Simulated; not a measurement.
# Simulated STM of Cu(100)-(2x1)-P, top site, part 2 of 2

Aim: Tersoff-Hamann images and vacuum spectra of Cu(100)-(2x1)-P, top site.

Plane-wave DFT, PBE-D3(BJ), built-in PAW (the session's first sound run).

So far, work function, upper face (eV): step 2 (relaxation, PBE D3(BJ)) 5.08; step 3 (images and spectra, PBE D3(BJ)) 5.12; step 4 (another functional: hamiltonian.xc = "lda") 5.31.

## 5. Another functional: hamiltonian.xc = "r2scan"

This step: plane-wave DFT, r2SCAN, built-in PAW; Tersoff-Hamann images, but for the change named below.

The geometry is kept and the functional is r2SCAN; other changes against the main runs: but for the change named below files, cutoff 420 → 500 and no dispersion term, which doesn't act on the electrons.

input.yaml reads:

```yaml
crystal:
  lattice:
    - [5.1053109602, 0.0, 0.0]
    - [0.0, 2.5526554801, 0.0]
    - [0.0, 0.0, 24.8523313275]
  atoms:
    - { symbol: Cu, position: [0.25, 0.5, 0.3420202269] }
    - { symbol: Cu, position: [0.75, 0.5, 0.3420202269] }
    - { symbol: Cu, position: [0.0, 0.0, 0.414649228] }
    - { symbol: Cu, position: [0.5, 0.0, 0.414649228] }
    - { symbol: Cu, position: [0.2565132004, 0.5, 0.4861073795] }
    - { symbol: Cu, position: [0.7434867996, 0.5, 0.4861073795] }
    - { symbol: Cu, position: [0.0, 0.0, 0.5541114648] }
    - { symbol: Cu, position: [0.5, 0.0, 0.5622102158] }
    - { symbol: P, position: [0.0, 0.0, 0.6411683925] }
kpoints:
  mp_grid: { grid: [12, 24, 1] }
hamiltonian:
  xc: r2scan
scf:
  occupations: { method: fermi_dirac, width: 0.05 }
  convergence: { dr2_threshold: 1.0e-09 }
  n_extra_bands: 20
efield:
  axis: 3
  dipole_correction: true
  ramp_position: 0.97
  ramp_width: 0.06
output:
  band_densities: [{ e_range: [-1.0, 0] }, { e_range: [0, 1.0] }]
  write_potential: true
  write_density: true
  volumetric_format: npy
```

The run is started by

```sh
$ dft run input.yaml --threads 4 --pin off --max-ram 6144MiB --backend cpu --events-out ev --progress --plain --runs-dir out
```

The job ended after 4.3 min (4 threads of Intel Xeon Platinum 8259CL at 2.50GHz (Skylake/Cascade Lake), shared host; peak memory 4.2 GiB).

Numbers from this step:

- energy at zero smearing: -53805.7181 eV
- work function, upper face: 5.266 eV
- work function, lower face: 4.517 eV
- dipole along the normal: -0.05393 e·Å
- decay constant at -1 V: 1.410 Å⁻¹
- decay constant at +1 V: 1.287 Å⁻¹
- step between the vacuum levels: 0.7488 eV

Tip height over the top atom over a1 and a2. Constant current at the density 1.431e-05 e/Å^3, sample bias -1 V.

Ten even steps from '_' (3.10 Å) to '@' (3.71 Å):
```
@@@@@@%%%%**++==::..__..::==++**%%%%@@@@
@@@@@@%%##**++==::..__..::==++**##%%@@@@
@@@@@@%%##**++--::..__..::--++**##%%@@@@
@@@@@@%%##**++--::..__..::--++**##%%@@@@
@@@@%%%%##**++--::______::--++**##%%%%@@
@@@@%%%%##**==--::______::--==**##%%%%@@
@@%%%%####**==--..______..--==**####%%%%
%%%%%%##**++==--..______..--==++**##%%%%
%%%%%%##**++==--..______..--==++**##%%%%
%%%%%%##**++==--..______..--==++**##%%%%
%%%%%%##**++==--..______..--==++**##%%%%
%%%%%%##**++==--..______..--==++**##%%%%
@@%%%%####**==--..______..--==**####%%%%
@@@@%%%%##**==--::______::--==**##%%%%@@
@@@@%%%%##**++--::______::--++**##%%%%@@
@@@@@@%%##**++--::..__..::--++**##%%@@@@
@@@@@@%%##**++--::..__..::--++**##%%@@@@
@@@@@@%%##**++==::..__..::==++**##%%@@@@
@@@@@@%%%%**++==::..__..::==++**%%%%@@@@
@@@@@@%%%%**++==::..__..::==++**%%%%@@@@
```
Columns: a1 from 0 to 0.95; rows upwards: a2 from 0 to 0.95.

Tip height over the top atom over a1 and a2. Constant current at the density 2.333e-05 e/Å^3, sample bias +1 V.

Values in Å, 12 rows by 16 columns, each cell a mean:
```
3.71 3.70 3.67 3.61 3.52 3.43 3.33 3.23 3.20 3.25 3.34 3.45 3.55 3.62 3.67 3.70
3.70 3.68 3.65 3.60 3.51 3.41 3.31 3.22 3.18 3.23 3.33 3.43 3.54 3.61 3.66 3.69
3.67 3.66 3.62 3.57 3.48 3.39 3.29 3.20 3.16 3.21 3.30 3.41 3.51 3.58 3.63 3.66
3.64 3.62 3.59 3.54 3.45 3.36 3.26 3.17 3.14 3.18 3.27 3.38 3.48 3.55 3.60 3.63
3.61 3.60 3.56 3.51 3.43 3.33 3.23 3.15 3.12 3.16 3.25 3.35 3.45 3.52 3.57 3.60
3.59 3.58 3.55 3.50 3.41 3.32 3.22 3.14 3.10 3.15 3.24 3.34 3.44 3.51 3.55 3.58
3.60 3.59 3.55 3.50 3.42 3.33 3.23 3.14 3.11 3.16 3.24 3.34 3.45 3.51 3.56 3.59
3.63 3.61 3.58 3.53 3.44 3.35 3.25 3.16 3.13 3.17 3.26 3.36 3.47 3.54 3.59 3.62
3.66 3.64 3.61 3.56 3.47 3.38 3.27 3.19 3.15 3.20 3.29 3.39 3.50 3.57 3.62 3.65
3.69 3.67 3.64 3.59 3.50 3.41 3.30 3.21 3.18 3.23 3.32 3.42 3.53 3.60 3.65 3.68
3.71 3.69 3.66 3.61 3.52 3.42 3.32 3.23 3.19 3.24 3.34 3.44 3.55 3.62 3.67 3.70
3.72 3.70 3.67 3.62 3.53 3.43 3.33 3.24 3.20 3.25 3.35 3.45 3.56 3.63 3.68 3.71
```
Columns: a1 from 0 to 0.95; rows upwards: a2 from 0 to 0.95.

The work function comes to 5.27 eV, +0.14 eV from the first level.

## 6. Varying the input

This step: plane-wave DFT, PBE-D3(BJ), built-in PAW; Tersoff-Hamann images.

A run with a changed input: it repeats the earlier run that gave the images with kpoints.mp_grid.grid from [12, 24, 1] to [3, 6, 1]; its output block differs too.

input.yaml, as its differences from that of step 5:

```diff
@@ -16,5 +16,6 @@
 kpoints:
-  mp_grid: { grid: [12, 24, 1] }
+  mp_grid: { grid: [3, 6, 1] }
 hamiltonian:
-  xc: r2scan
+  xc: pbe
+  dispersion: d3bj
 scf:
```

The job ended after 11 s (4 threads; peak memory 1 GiB; 38 s of CPU time).

| quantity | this run | earlier run | difference |
| --- | --- | --- | --- |
| work function, upper face (eV) | 5.240 | 5.124 | 0.12 |
| work function, lower face (eV) | 4.631 | 4.513 | 0.12 |
| dipole along the normal (e·Å) | -0.04384 | -0.04398 | 1.4e-4 |
| decay constant at -1 V (Å⁻¹) | 1.369 | 1.366 | 0.0025 |
| corrugation at -1 V, setpoint from 3.5 Å (Å) | 0.6827 | 0.5969 | 0.086 |
| decay constant at +1 V (Å⁻¹) | 1.268 | 1.233 | 0.035 |
| corrugation at +1 V, setpoint from 3.5 Å (Å) | 0.4868 | 0.6296 | -0.14 |

What moves beyond 0.01 in its unit (for the dipole 0.5 % and 5e-5 e·Å, for corrugations under 0.1 Å a tenth of their size): corrugation at +1 V, setpoint from 3.5 Å (-0.143 Å), work function, lower face (+0.118 eV), work function, upper face (+0.116 eV), corrugation at -1 V, setpoint from 3.5 Å (+0.0859 Å) and decay constant at +1 V (+0.0352 Å⁻¹).

The change shows in the results, which are not taken further.

## 7. The same run with other settings: scf.eigensolver.kind = "davidson" and scf.n_extra_bands = 4

Another changed input: it repeats the earlier run that gave the images with scf.eigensolver.kind to davidson and scf.n_extra_bands from 20 to 4; its output block differs too.

input.yaml, as its differences from that of step 6:

```diff
@@ -16,3 +16,3 @@
 kpoints:
-  mp_grid: { grid: [3, 6, 1] }
+  mp_grid: { grid: [12, 24, 1] }
 hamiltonian:
@@ -23,3 +23,4 @@
   convergence: { dr2_threshold: 1.0e-09 }
-  n_extra_bands: 20
+  n_extra_bands: 4
+  eigensolver: { kind: davidson }
 efield:
```

Run time: 3.1 min. Hardware: 4 threads; peak memory 2.9 GiB; 12 min of CPU time.

This step gave:

```
energy at zero smearing        : -53757.9092 eV
work function, upper face      : 5.124 eV
work function, lower face      : 4.513 eV
dipole along the normal        : -0.04399 e·Å
decay constant at -1 V         : 1.366 Å⁻¹
decay constant at +1 V         : 1.233 Å⁻¹
step between the vacuum levels : 0.6109 eV
```

Tip height over the top atom over a1 and a2. Constant current at the density 1.852e-05 e/Å^3, sample bias -1 V.

Values in Å, 12 rows by 16 columns, each cell a mean:
```
3.70 3.68 3.65 3.59 3.51 3.41 3.30 3.20 3.16 3.21 3.31 3.42 3.52 3.60 3.65 3.69
3.69 3.67 3.64 3.58 3.50 3.40 3.29 3.19 3.15 3.20 3.30 3.41 3.51 3.59 3.64 3.68
3.67 3.66 3.62 3.57 3.49 3.39 3.28 3.18 3.14 3.19 3.29 3.40 3.50 3.57 3.63 3.66
3.65 3.64 3.61 3.55 3.47 3.37 3.27 3.17 3.12 3.18 3.28 3.38 3.48 3.56 3.61 3.64
3.64 3.62 3.59 3.53 3.46 3.36 3.25 3.15 3.11 3.16 3.26 3.37 3.47 3.54 3.60 3.63
3.63 3.62 3.58 3.53 3.45 3.35 3.25 3.15 3.11 3.16 3.26 3.37 3.46 3.54 3.59 3.62
3.64 3.62 3.59 3.53 3.45 3.36 3.25 3.15 3.11 3.16 3.26 3.37 3.46 3.54 3.59 3.62
3.65 3.63 3.60 3.54 3.47 3.37 3.26 3.16 3.12 3.17 3.27 3.38 3.47 3.55 3.60 3.64
3.67 3.65 3.62 3.56 3.48 3.38 3.27 3.18 3.13 3.19 3.29 3.40 3.49 3.57 3.62 3.66
3.68 3.67 3.63 3.58 3.50 3.40 3.29 3.19 3.15 3.20 3.30 3.41 3.51 3.58 3.64 3.67
3.70 3.68 3.65 3.59 3.51 3.41 3.30 3.20 3.16 3.21 3.31 3.42 3.52 3.60 3.65 3.68
3.70 3.69 3.65 3.59 3.51 3.42 3.30 3.20 3.16 3.21 3.31 3.43 3.52 3.60 3.66 3.69
```
Columns: a1 from 0 to 0.944; rows upwards: a2 from 0 to 0.944.

Tip height over the top atom over a1 and a2. Constant current at the density 3.370e-05 e/Å^3, sample bias +1 V.

Values in Å, 12 rows by 16 columns, each cell a mean:
```
3.71 3.70 3.67 3.61 3.53 3.44 3.33 3.23 3.19 3.24 3.34 3.45 3.54 3.62 3.67 3.70
3.70 3.69 3.65 3.60 3.52 3.42 3.31 3.22 3.18 3.23 3.32 3.43 3.53 3.60 3.66 3.69
3.67 3.66 3.62 3.57 3.49 3.39 3.29 3.19 3.15 3.20 3.30 3.40 3.50 3.57 3.63 3.66
3.64 3.63 3.59 3.54 3.46 3.37 3.26 3.17 3.13 3.18 3.27 3.38 3.47 3.55 3.60 3.63
3.61 3.60 3.56 3.51 3.43 3.34 3.24 3.14 3.11 3.15 3.25 3.35 3.44 3.52 3.57 3.60
3.60 3.59 3.55 3.50 3.42 3.33 3.23 3.13 3.10 3.14 3.24 3.34 3.43 3.50 3.56 3.59
3.61 3.59 3.56 3.51 3.43 3.34 3.23 3.14 3.10 3.15 3.24 3.35 3.44 3.51 3.56 3.60
3.63 3.61 3.58 3.53 3.45 3.36 3.25 3.16 3.12 3.17 3.26 3.37 3.46 3.53 3.59 3.62
3.66 3.65 3.62 3.56 3.48 3.39 3.28 3.19 3.15 3.20 3.29 3.40 3.49 3.57 3.62 3.65
3.69 3.68 3.64 3.59 3.51 3.41 3.30 3.21 3.17 3.22 3.32 3.42 3.52 3.59 3.65 3.68
3.71 3.70 3.66 3.61 3.53 3.43 3.32 3.23 3.19 3.24 3.34 3.44 3.54 3.61 3.67 3.70
3.72 3.71 3.67 3.61 3.54 3.44 3.33 3.24 3.19 3.24 3.34 3.45 3.55 3.62 3.68 3.71
```
Columns: a1 from 0 to 0.944; rows upwards: a2 from 0 to 0.944.

| quantity | this run | earlier run | difference |
| --- | --- | --- | --- |
| work function, upper face (eV) | 5.124 | 5.124 | 8.6e-5 |
| work function, lower face (eV) | 4.513 | 4.513 | -5.6e-5 |
| dipole along the normal (e·Å) | -0.04399 | -0.04398 | -1.0e-5 |
| decay constant at -1 V (Å⁻¹) | 1.366 | 1.366 | -1.9e-6 |
| corrugation at -1 V, setpoint from 3.5 Å (Å) | 0.5969 | 0.5969 | -2.6e-9 |
| decay constant at +1 V (Å⁻¹) | 1.233 | 1.233 | -1.5e-6 |
| corrugation at +1 V, setpoint from 3.5 Å (Å) | 0.6296 | 0.6296 | -2.9e-6 |

Nothing in the table moves by 0.01 in its unit (for the dipole 0.5 % and 5e-5 e·Å). The run took 14 SCF cycles against 12.

## 8. Outcome

| Item | Value |
| --- | --- |
| work function | 5.12 eV |
| filled states, sample bias -0.3 V, setpoint the mean density at 3.5 Å | corrugation 0.66 Å, highest over P |
| filled states, sample bias -1 V, setpoint the mean density at 3.5 Å | corrugation 0.60 Å, highest over P |
| filled states, sample bias -2 V, setpoint the mean density at 3.5 Å | corrugation 0.57 Å, highest over P |
| empty states, sample bias +0.3 V, setpoint the mean density at 3.5 Å | corrugation 0.75 Å, highest over P |
| empty states, sample bias +1 V, setpoint the mean density at 3.5 Å | corrugation 0.63 Å, highest over P |
| empty states, sample bias +2 V, setpoint the mean density at 3.5 Å | corrugation 0.56 Å, highest over P |

**Reading.** The bright spots lie over P in the filled states and over P in the empty states, with corrugations from 0.56 to 0.75 Å. Between 3 and 5 Å the density falls as exp(−2κz) with κ from 1.14 to 1.38 Å⁻¹, so the current drops by a factor of 9.8 to 16 per ångström. The Tersoff-Hamann model takes an s-wave tip and leaves out forces between tip and sample. The in-plane cell was held at the value typed in, not relaxed.

[Logs are printed without paths, hosts, clocks, repeated set-up lines and the standing remarks that a program may print on its own settings, such as how far it seeks lower states.]

[Hosts, paths, dates, database ids (printed as entryN), source tags and the programs' standing remarks are cut or masked in the printed files.]
